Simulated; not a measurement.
# Band gap of SnS2/SnS2 (1T bilayer) from density functionals to GW

Aim: the gap of SnS2/SnS2 (1T bilayer) at several levels of theory on one structure, with the time that each takes.

Program: an electronic-structure code. Level of theory: density functionals, hybrids and G0W0, plane waves, PAW. Results are calculated unless marked as measured.

## (1) Starting point

The cell holds 6 atoms: 2 Sn and 4 S. Cell: a = 3.625 Å, b = 3.625 Å, c = 40.700 Å, α = 90.0°, β = 90.0°, γ = 120.0°. Regions: layer 1 (SnS2), 3 atoms (1 Sn and 2 S); layer 2 (SnS2), 3 atoms (1 Sn and 2 S). Vacuum lies along c.

The structure was relaxed with LDA. The runs that relaxed it are not among those shown. The Coulomb interaction is cut off across the vacuum.

## (2) LDA on the 6×6×1 mesh

Levels along a band path, at the cheap level, show where the edges lie and whether the meshes to come will hold them.

This step: DFT, LDA, plane waves, PAW; PAW set soft_1.

File input.yaml:

```yaml
crystal:
  lattice:
    - [3.6253644317, 0.0, 0.0]
    - [-1.8126822159, 3.1396576958, 0.0]
    - [0.0, 0.0, 40.7]
  atoms:
    - { symbol: Sn, position: [0.0, 0.0, 0.4284781192] }
    - { symbol: S, position: [0.3333333333, 0.6666666667, 0.4644978427] }
    - { symbol: S, position: [0.6666666667, 0.3333333333, 0.3925396958] }
    - { symbol: Sn, position: [0.3333333333, 0.6666666667, 0.5715218808] }
    - { symbol: S, position: [0.6666666667, 0.3333333333, 0.6074603042] }
    - { symbol: S, position: [0.0, 0.0, 0.5355021573] }
  periodic: [true, true, false]
kpoints:
  mp_grid: { grid: [6, 6, 1] }
  band_path:
    path:
      - [0, 0, 0]
      - [0.5, 0, 0]
      - [0.3333333333333, 0.3333333333333, 0]
      - [0, 0, 0]
    npoints: 10
hamiltonian:
  xc: lda
  pseudopotentials: { kind: paw, paw: { folder: soft_1 }, xc_functional: pbe }
scf:
  occupations: { method: fermi_dirac, width: 0.02 }
  n_extra_bands: 6
output:
  eigenvalues: true
  write_density: true
  write_potential: true
  elf: true
  volumetric_format: npy
```

Launch:

```sh
> dft run input.yaml --threads 4 --pin off --max-ram 17510MiB --backend cpu --events-out ev --progress --plain --runs-dir out
```

Numbers of over 12 decimals in the logs are rounded to 6 here.

The program printed:

```text
scf.n_extra_bands = 6 over 26 filled bands (N_el = 52.0): the run solves 32 bands
Engine: dft, aarch64-unknown-linux-gnu
Pseudopotentials: kind: paw
Pseudopotential: Sn, paw, valence charge 14, recommended cutoff 420 eV (normal), soft_1/Sn.paw
Pseudopotential: S, paw, valence charge 6, recommended cutoff 420 eV (normal), soft_1/S.paw
Functional definition: SPW92
  exchange = slater_x
  correlation = pw_c
Crystal: 6 atoms, lattice volume = 463.264 Å³
Basis set: ecut = 420 eV, 8933 PW (Γ)
Bands: 32, of which v1, the nominal top of the filled ones, is band 26 counted from 1 (25 counted from 0)
Symmetry: 12 space group operations
Space group: P-3m1 (ITA 164), of the structure as read, at distance tolerance 7.7e-5 Å
k-points: 7 of 36
Non-local potential: Sn, projectors of the file, l = 0: 2, l = 1: 2, l = 2: 2, l = 3: 1
Non-local potential: S, projectors of the file, l = 0: 2, l = 1: 2, l = 2: 1
PAW form: soft (Blöchl's): semilocal exchange-correlation on the pseudo side does not see the compensation charge
PAW frozen core: Sn, regenerated for the run's functional, and the local potential with it (the file was generated under x = pbe(κ = 0.804, μ = 0.219515), c = pbe(β = 0.066725))
PAW frozen core: S, regenerated for the run's functional, and the local potential with it (the file was generated under x = pbe(κ = 0.804, μ = 0.219515), c = pbe(β = 0.066725))
PAW one-centre angular grid: Sn, 590 points (default); XC on 64 Gauss nodes
PAW one-centre angular grid: S, 110 points (default); XC on 64 Gauss nodes
Initial density: superposition of atomic densities (neutral atoms: chi_scale 0, normalization atom)
Initial wavefunctions: pseudopotential atomic-orbital guess
Functional: x = slater, c = lda
SCF iter   1: F=—  HF=-15240.579145 eV  |F-HF|=—  |Δ(HF+E_count)|=         —  Δρ=2.07e-2  dr2=2.99e0  ethr=3.10e-3  ⟨swp⟩=18.6  Hψ=1956  notcnv=0
preconditioner: auto → Resta (q_TF=auto, 1.895 Å⁻¹)  ε∞=1.7  [insulator: Δε(μ)=1.688 eV  Ē_g=15.142 eV  σ=0.020 eV  W_gap=1.00  n_scr=24 (ndim 8)  ℏωp=12.4 eV  f_vac=0.693  D(μ)=0.00/eV (n_scr^D=0)  ε∞_Penn≈1.7  vacuum switching on, ρ_ref=1.7e-2 e/Å³]
SCF iter   2: F=—  HF=-15239.628760 eV  |F-HF|=—  |Δ(HF+E_count)|=   9.50e-1  Δρ=8.18e-3  dr2=2.63e-1  ethr=3.10e-3  ⟨swp⟩=4.9  Hψ=572  notcnv=0  defer=12
SCF iter   3: F=—  HF=-15239.574324 eV  |F-HF|=—  |Δ(HF+E_count)|=   5.44e-2  Δρ=3.84e-3  dr2=5.97e-2  ethr=5.06e-4  ⟨swp⟩=4.0  Hψ=457  notcnv=0  defer=12
SCF iter   4: F=—  HF=-15239.576567 eV  |F-HF|=—  |Δ(HF+E_count)|=   2.24e-3  Δρ=1.81e-3  dr2=1.01e-1  ethr=1.15e-4  ⟨swp⟩=4.9  Hψ=494  notcnv=0  defer=12
SCF iter   5: F=—  HF=-15239.566025 eV  |F-HF|=—  |Δ(HF+E_count)|=   1.05e-2  Δρ=8.04e-4  dr2=1.01e-2  ethr=1.15e-4  ⟨swp⟩=3.7  Hψ=341  notcnv=0  defer=12
SCF iter   6: F=—  HF=-15239.565038 eV  |F-HF|=—  |Δ(HF+E_count)|=   9.87e-4  Δρ=2.09e-4  dr2=4.64e-4  ethr=1.94e-5  ⟨swp⟩=2.9  Hψ=335  notcnv=0  defer=12
SCF iter   7: F=—  HF=-15239.565030 eV  |F-HF|=—  |Δ(HF+E_count)|=   7.70e-6  Δρ=4.93e-5  dr2=7.66e-6  ethr=8.92e-7  ⟨swp⟩=3.7  Hψ=504  notcnv=0  defer=12
SCF iter   8: F=—  HF=-15239.565122 eV  |F-HF|=—  |Δ(HF+E_count)|=   9.21e-5  Δρ=1.68e-5  dr2=6.85e-7  ethr=1.47e-8  ⟨swp⟩=4.1  Hψ=613  notcnv=0  defer=12
SCF iter   9: F=-15239.565122 eV  HF=-15239.565122 eV  |F-HF|=2.15e-8  |Δ(HF+E_count)|=   1.94e-7  Δρ=2.85e-6  dr2=3.91e-8  ethr=1.92e-10  ⟨swp⟩=17.3  Hψ=1082  notcnv=0
SCF 1 converged in 9 iterations: F = -15239.565122 eV  dr2 = 3.91e-8
[...]
NSCF: frozen V_eff on 31 k-points
WARN: The output density's exchange-correlation potential varies sharply where the density is thin. Do not read a vacuum level from v_tot or v_xc, or from such a field of the output density. On a cell that repeats whose density bears no net charge and no dipole along the vacuum's axis use v_es (v_loc + v_h of the components); under efield.dipole_correction with no amplitude use v_es + v_field, which holds any externa [...]
SCF converged after 9 iterations
Free energy (F): -15239.565122 eV
Harris-Foulkes:  -15239.565122 eV  (|F-HF|=2.15e-8)
Internal energy: -15239.565122 eV  (E = F + TS)
E sigma→0 (E₀):  -15239.565122 eV
Fermi energy:    -6.252077 eV
--- Per-component energies (eV) ---
  E_band       = -928.223180
  E_kinetic    = 764.274361
  E_local      = -144835.319355  (includes V_loc(G=0)·N_el)
  E_nonlocal   = 442.628417
  E_hartree    = 71945.789521
  E_xc         = -601.469580
  E_vxc        = -492.740833  (∫ρ·V_xc dr)
  E_paw        = -10763.080793  (= ΣΔE_a)
  E_vpaw       = -698.660347  (= ΣTr[D̂ρ^β])
  E_aug_tail   = 0.000563  (compensation charges beyond the density's cutoff)
  E_ewald      = 67806.149171
  E_core_change = 1.462573  (= ΣΔE_core)
  E_smearing   = -0.000000  (= −TS)
  E_closure    = -0.000000  (closes the sum)
  Σ components = -15239.565122   (vs F -15239.565122, Δ=0.00e0)
--- Band table (eV; the first three rows and the last of 7) ---
  k-point 0: bands = [... 22 lower, -7.0363, -7.0363, -6.9598, -6.9598, -4.6833, -3.9949, -3.2691, -3.1512, ... 2 higher]
  k-point 1: bands = [... 22 lower, -7.9030, -7.1167, -6.9793, -6.8517, -3.9634, -3.8829, -2.4338, -2.1228, ... 2 higher]
  k-point 2: bands = [... 22 lower, -7.7701, -7.1761, -7.1184, -6.9931, -5.0593, -4.7547, -2.2182, -1.9362, ... 2 higher]
  k-point 6: bands = [... 22 lower, -7.7645, -7.6661, -7.6661, -7.4735, -4.2044, -4.2044, -1.3817, -0.8742, ... 2 higher]
```

It took 7.2 s on 4 threads of Arm Neoverse V1, shared host; peak memory 0.76 GiB; 27 s of CPU time.

This step gave:

- filled bands: 26
- gap: 1.180 eV
- valence top at: k = (0.150, 0.000, 0.000)
- conduction bottom at: M
- least direct gap: 1.420 eV
- cell height: 40.7 Å
- thickness between outer atoms: 8.747 Å
- ionisation potential (top face): 6.850 eV
- electron affinity (top face): 5.670 eV

The gap is indirect, with the least direct gap 0.24 eV higher.

## (3) LDA+SOC on the 6×6×1 mesh

The many-body steps leave out spin-orbit coupling, so its effect is taken from a two-component run, with twice the bands.

This step: DFT, LDA with spin-orbit coupling, plane waves, PAW; PAW set soft_1.

Changes to input.yaml since step 2:

```diff
@@ -17,18 +17,17 @@
     path:
-      - [0, 0, 0]
-      - [0.5, 0, 0]
-      - [0.3333333333333, 0.3333333333333, 0]
-      - [0, 0, 0]
-    npoints: 10
+      - [0.0, 0.0, 0.0]
+      - [0.5, 0.0, 0.0]
+      - [0.3333333333, 0.3333333333, 0.0]
+      - [0.15, 0.0, 0.0]
+    npoints: 1
 hamiltonian:
   xc: lda
-  pseudopotentials: { kind: paw, paw: { folder: soft_1 }, xc_functional: pbe }
+  pseudopotentials: { kind: paw_fr, paw: { folder: soft_1 }, xc_functional: pbe }
 scf:
   occupations: { method: fermi_dirac, width: 0.02 }
-  n_extra_bands: 6
+  n_extra_bands: 12
+magnetization:
+  noncollinear: true
+  spin_orbit: true
 output:
   eigenvalues: true
-  write_density: true
-  write_potential: true
-  elf: true
-  volumetric_format: npy
```

The program printed:

```text
[...]
non-collinear run that drives no moment, with spin-orbit: no starting moment large enough to seed its density (crystal.atoms[].spin), no starting occupations that ask for one, no magnetisation constraint and no magnetic field, so the semilocal B_xc is pinned to zero
Crystal: 6 atoms, lattice volume = 463.264 Å³
Basis set: ecut = 420 eV, 8933 PW (Γ)
Bands: 64, of which v1, the nominal top of the filled ones, is band 52 counted from 1 (51 counted from 0)
Symmetry: 12 space group operations + 12 with time reversal
[...]
k-points: 7 of 36
Projection manifold: j_resolved (fully-relativistic pseudo-atomic orbitals)
[...]
SCF iter   1: F=—  HF=-15244.683085 eV  |F-HF|=—  |Δ(HF+E_count)|=         —  Δρ=2.07e-2  dr2=3.00e0  dr2_m=0.00e0 (ungated)  ethr=3.10e-3  |M|=0.00e0 ∫|m|=0.00e0 μB  |m|>n=0.0e0 m-floor=0.0e0 τ_xc=0.0e0  β_m=0.30  ⟨swp⟩=14.4  Hψ=1740  notcnv=0
[...]
site 1: m = (+0.0000, +0.0000, +0.0000) μB, |m| = 0.0000 μB  (R = 1.05 Å)
  site 2: m = (+0.0000, +0.0000, +0.0000) μB, |m| = 0.0000 μB  (R = 1.05 Å)
  site 3: m = (+0.0000, +0.0000, +0.0000) μB, |m| = 0.0000 μB  (R = 1.05 Å)
  site 4: m = (+0.0000, +0.0000, +0.0000) μB, |m| = 0.0000 μB  (R = 1.05 Å)
  site 5: m = (+0.0000, +0.0000, +0.0000) μB, |m| = 0.0000 μB  (R = 1.05 Å)
Free energy (F): -15243.680992 eV
[...]
Internal energy: -15243.680992 eV  (E = F + TS)
E sigma→0 (E₀):  -15243.680992 eV
Fermi energy:    -6.247414 eV
[...]
--- Band table (eV; the first three rows and the last of 7) ---
  k-point 0: bands = [... 48 lower, -6.9814, -6.9814, -6.9342, -6.9342, -4.6770, -4.6770, -3.9891, -3.9891, ... 8 higher]
  k-point 1: bands = [... 48 lower, -6.9743, -6.9743, -6.8485, -6.8485, -3.9603, -3.9603, -3.8817, -3.8817, ... 8 higher]
  k-point 2: bands = [... 48 lower, -7.1170, -7.1170, -6.9878, -6.9878, -5.0554, -5.0554, -4.7507, -4.7507, ... 8 higher]
  k-point 6: bands = [... 48 lower, -7.6594, -7.6594, -7.4721, -7.4721, -4.2010, -4.2010, -4.1979, -4.1979, ... 8 higher]
[key lines of the parts left out:]
SCF converged after 12 iterations
Magnetization: |M| = 0.0000 μB,  M = (+0.0000, +0.0000, +0.0000) μB
```

Wall time 32 s (4 threads); peak memory 1.8 GiB.

Numbers from this step:

* gap: 1.183 eV
* valence top at: k = (0.150, 0.000, 0.000)
* conduction bottom at: M
* least direct gap: 1.413 eV
* cell height: 40.7 Å
* thickness between outer atoms: 8.747 Å
* ionisation potential (top face): 6.846 eV
* electron affinity (top face): 5.664 eV

The gap is that of LDA.

## (4) HSE06 on the 6×6×1 mesh

HSE06 mixes in a quarter of exact exchange at short range. Exchange couples all pairs of k points, which makes a full band path dear, so levels are read on the mesh and at chosen points.

This step: DFT, HSE06, plane waves, PAW; PAW set soft_1.

input.yaml, the sections that differ from step 3:

```yaml
hamiltonian:
  xc: hse06
  pseudopotentials: { kind: paw, paw: { folder: soft_1 } }
scf:
  occupations: { method: fixed }
  n_extra_bands: 6
output:
  eigenvalues: true
  write_density: true
  write_potential: true
  elf: true
  volumetric_format: npy
# crystal, kpoints: as in step 3
# magnetization: removed
```

The program printed:

```text
[...]
davidson cushion auto → on  (no smearing: the cushion is to keep the highest requested band from converging to the state above it; pin scf.eigensolver.cushion to override)
Crystal: 6 atoms, lattice volume = 463.264 Å³
Basis set: ecut = 420 eV, 8933 PW (Γ)
Bands: 32, of which v1, the nominal top of the filled ones, is band 26 counted from 1 (25 counted from 0)
[... 1 set-up line as in the run before ...]
[...]
k-points: 7 of 36
[...]
k-point 0: bands = [... 22 lower, -7.5157, -7.5157, -7.4328, -7.4328, -3.9850, -3.3182, -2.5900, -2.4601, ... 2 higher]
  k-point 1: bands = [... 22 lower, -8.4505, -7.6508, -7.4465, -7.3123, -3.3018, -3.2204, -1.6954, -1.3761, ... 2 higher]
  k-point 2: bands = [... 22 lower, -8.3485, -7.6597, -7.6567, -7.4668, -4.4712, -4.1576, -1.4783, -1.1751, ... 2 higher]
  k-point 6: bands = [... 22 lower, -8.3144, -8.2029, -8.2029, -8.0262, -3.5639, -3.5639, -0.6220, -0.0757, ... 2 higher]
  the weakly bound empty levels are not read free of the cell's end (exact_exchange)
[key lines of the parts left out:]
Free energy (F): -15669.454361 eV
Fermi energy:    -7.312310 eV
```

The job ended after 2.6 min (4 threads; peak memory 7 GiB).

Numbers from this step:

* gap: 2.200 eV
* valence top at: k = (0.150, 0.000, 0.000)
* conduction bottom at: M
* least direct gap: 2.464 eV
* ionisation potential (top face): 7.310 eV
* electron affinity (top face): 5.111 eV

The gap stands +1.02 eV against LDA.

## (5) G0W0@LDA, 6×6×1 mesh, 683 empty bands, screening to 75 eV, PAW set soft_1 files

G0W0 replaces the xc potential by the self-energy, built once from these orbitals. Only a window of levels is corrected, while the sums run over the empty bands that the input names. This step takes PAW set soft_1 files.

This step: G0W0 on LDA, plane waves, PAW; PAW set soft_1.

File input.yaml:

```yaml
crystal:
  lattice:
    - [3.6253644317, 0.0, 0.0]
    - [-1.8126822159, 3.1396576958, 0.0]
    - [0.0, 0.0, 40.7]
  atoms:
    - { symbol: Sn, position: [0.0, 0.0, 0.4284781192] }
    - { symbol: S, position: [0.3333333333, 0.6666666667, 0.4644978427] }
    - { symbol: S, position: [0.6666666667, 0.3333333333, 0.3925396958] }
    - { symbol: Sn, position: [0.3333333333, 0.6666666667, 0.5715218808] }
    - { symbol: S, position: [0.6666666667, 0.3333333333, 0.6074603042] }
    - { symbol: S, position: [0.0, 0.0, 0.5355021573] }
  periodic: [true, true, false]
kpoints:
  mp_grid: { grid: [6, 6, 1] }
hamiltonian:
  xc: lda
  pseudopotentials: { kind: paw, paw: { folder: soft_1 }, xc_functional: pbe }
scf:
  occupations: { method: fixed }
  convergence: { dr2_threshold: 1.0e-10 }
gw:
  n_empty_bands: 683
  ecut_chi: 75.0
  qp_bands: [v2, c2]
  qp_kpoints: band_edges
  screening: { model: contour_deformation }
```

The program printed:

```text
[...]
Crystal: 6 atoms, lattice volume = 463.264 Å³
Basis set: ecut = 420 eV, 8933 PW (Γ)
Bands: 32, of which v1, the nominal top of the filled ones, is band 26 counted from 1 (25 counted from 0)
[... 1 set-up line as in the run before ...]
[...]
k-points: 7 of 36
[...]
1    28     -3.8829   -11.7457    -3.5677   -16.2570  0.7540    -2.9196    -2.9394  root
[...]
5    25     -7.5013   -17.8325     2.2733   -15.1061  0.7220    -7.9607    -7.9543  root
     5    26     -7.0724   -18.1873     2.1275   -15.6419  0.7304    -7.4945    -7.4903  root
     5    27     -4.6760   -11.1470    -3.2985   -15.3233  0.7590    -3.7832    -3.7983  root
     5    28     -4.2820   -11.5388    -3.4416   -15.8908  0.7522    -3.3526    -3.3715  root
[key lines of the parts left out:]
SCF converged after 13 iterations
Free energy (F): -15239.565122 eV
Fermi energy:    -6.851648 eV
```

It took 10 min on 4 threads; peak memory 5.3 GiB.

This step gave:

- bands summed: 709
- plane waves in the screening matrix: 723
- G0W0 gap on the mesh: 2.327 eV
- k of the valence top: 0, 0.1667, 0
- k of the conduction bottom: 0, -0.5, 0
- starting gap on the mesh: 1.182 eV
- least direct G0W0 gap on the computed points: 2.596 eV

The gap on the mesh goes from 1.18 eV to 2.33 eV, a correction of +1.15 eV. Between the two edge states, bare exchange in place of the xc potential would open the gap by 6.02 eV, and correlation takes back 4.88 eV.

## (6) All levels together

Times are wall times on 4 threads of Arm Neoverse V1, shared host, good to a factor of about two. G0W0 rows are gaps on the mesh, lowered by the amount that the mesh misses the start's edges, a rough step that assumes the same correction there, and left as they are where G0W0 moved an edge. Each GW time includes its own self-consistent start, and the row with a band path holds that path's cost.

| level | mesh | empty bands, cutoff | gap (eV) | least direct gap (eV) | time |
| --- | --- | --- | --- | --- | --- |
| LDA | 6×6×1 | - | 1.18 | 1.42 | 7.2 s |
| LDA+SOC | 6×6×1 | - | 1.18 | 1.41 | 32 s |
| HSE06 | 6×6×1 | - | 2.20 | 2.46 | 2.6 min |
| G0W0@LDA | 6×6×1 | 683, 75 eV | 2.32 | - | 10 min |

## (7) Summary of results

```
LDA              : 1.18 eV
LDA+SOC          : 1.18 eV
HSE06            : 2.20 eV
G0W0@LDA         : 2.32 eV (709 bands)
how G0W0 is read : gap on the mesh, lowered by the amount that the mesh misses the start's edges, a rough step that assumes the same correction there
known limits     : not at the basis limit; coarse mesh for a sheet; no spin-orbit coupling
```

What this shows: The lowest rung within 0.25 eV of G0W0@LDA is HSE06 (2.20 eV). Of the functionals, HSE06 lies nearest G0W0@LDA (−0.13 eV), at 0.26 times its time. Spin-orbit coupling changes the LDA gap by +0.003 eV; only rows marked SOC hold it. Bands and cutoff are finite, so the gap is not at the basis limit. The miss can reach some tenths of an eV and take either sign; the mesh is an error of its own. The mesh in the plane is coarse for a sheet; gap and any exciton binding can still move on denser ones.

[Paths, hosts, dates, memory and timing lines, banners, echoed tables and standing remarks are left out of the program output.]

[Logs are printed without paths, hosts, clocks, repeated set-up lines and the standing remarks that a program may print on its own settings, such as how far it seeks lower states.]

[Runs of the session that timed out or met a known fault of the program may be left out.]

[Cells called generated may have been cut or substituted from an entry of the Crystallography Open Database or the Materials Project.]

[Hosts, paths, dates, database ids (printed as entryN), source tags and the programs' standing remarks are cut or masked in the printed files.]
